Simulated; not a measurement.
# Does disorder add resistance in series? Pt(111) layers with 12.5 % Al

Two lengths of the disordered region are known. What area resistance does the third give?

**Method.** Plane waves with PAW datasets at their recommended cutoffs (420 eV for most), Fermi-Dirac smearing; ballistic transmission by layer matching. The area resistance is RA = A (h/2e²)(1/T − 1/N), with T the zone-mean transmission per spin and N the lead's channels, both averaged over a few energies near the Fermi level; for magnets each spin is taken apart, with h/e², and the two conduct in parallel. Lateral cell 2x2, PBE, a fresh random draw for each length.

Results; the value marked ? is to be predicted:

```tsv
length (Å)	channels N	RA (fΩ m²)
9.06	6.780	0.569
18.1	6.733	0.611
27.2	6.713	?
```

**Estimate by hand.**

Ohm's law makes RA linear in the length: the slope is (0.611 − 0.569)/(18.1 − 9.06) = 4.69×10⁻³ fΩ m² per Å, or 4.7 µΩ cm. Then 0.611 + 4.69×10⁻³ × 9.06. Predicted: 0.654 fΩ m².

**The withheld run.**

1.32 fΩ m², so the prediction is 50 % too low. The three lengths together give 41 µΩ cm. Single draws scatter; these runs don't part the causes of the miss, and leave the question open.

**Limits.** The scatterers repeat sideways with the small cell. The slope is a raw one; a model of isotropic scattering puts it 1.01 times the bulk value over these lengths. Atoms sit unrelaxed on the host's lattice, and the pair may not mix at random in practice. Spin-orbit coupling is left out, which matters for Pt.

Measured cost of this study's runs, whether or not they are used above (SCF and transmission, PBE, k-mesh 5×5×1, cutoff 420 eV), all on 4 threads of Intel Xeon Platinum 8488C (Sapphire Rapids), shared host:

| formula | atoms | wall time |
| --- | --- | --- |
| AlPt19 | 40 | 2.7 min |
| AlPt13 | 56 | 5.8 min |
| AlPt11 | 72 | 15 min |

[Logs are printed without paths, hosts, clocks, repeated set-up lines and the standing remarks that a program may print on its own settings, such as how far it seeks lower states.]
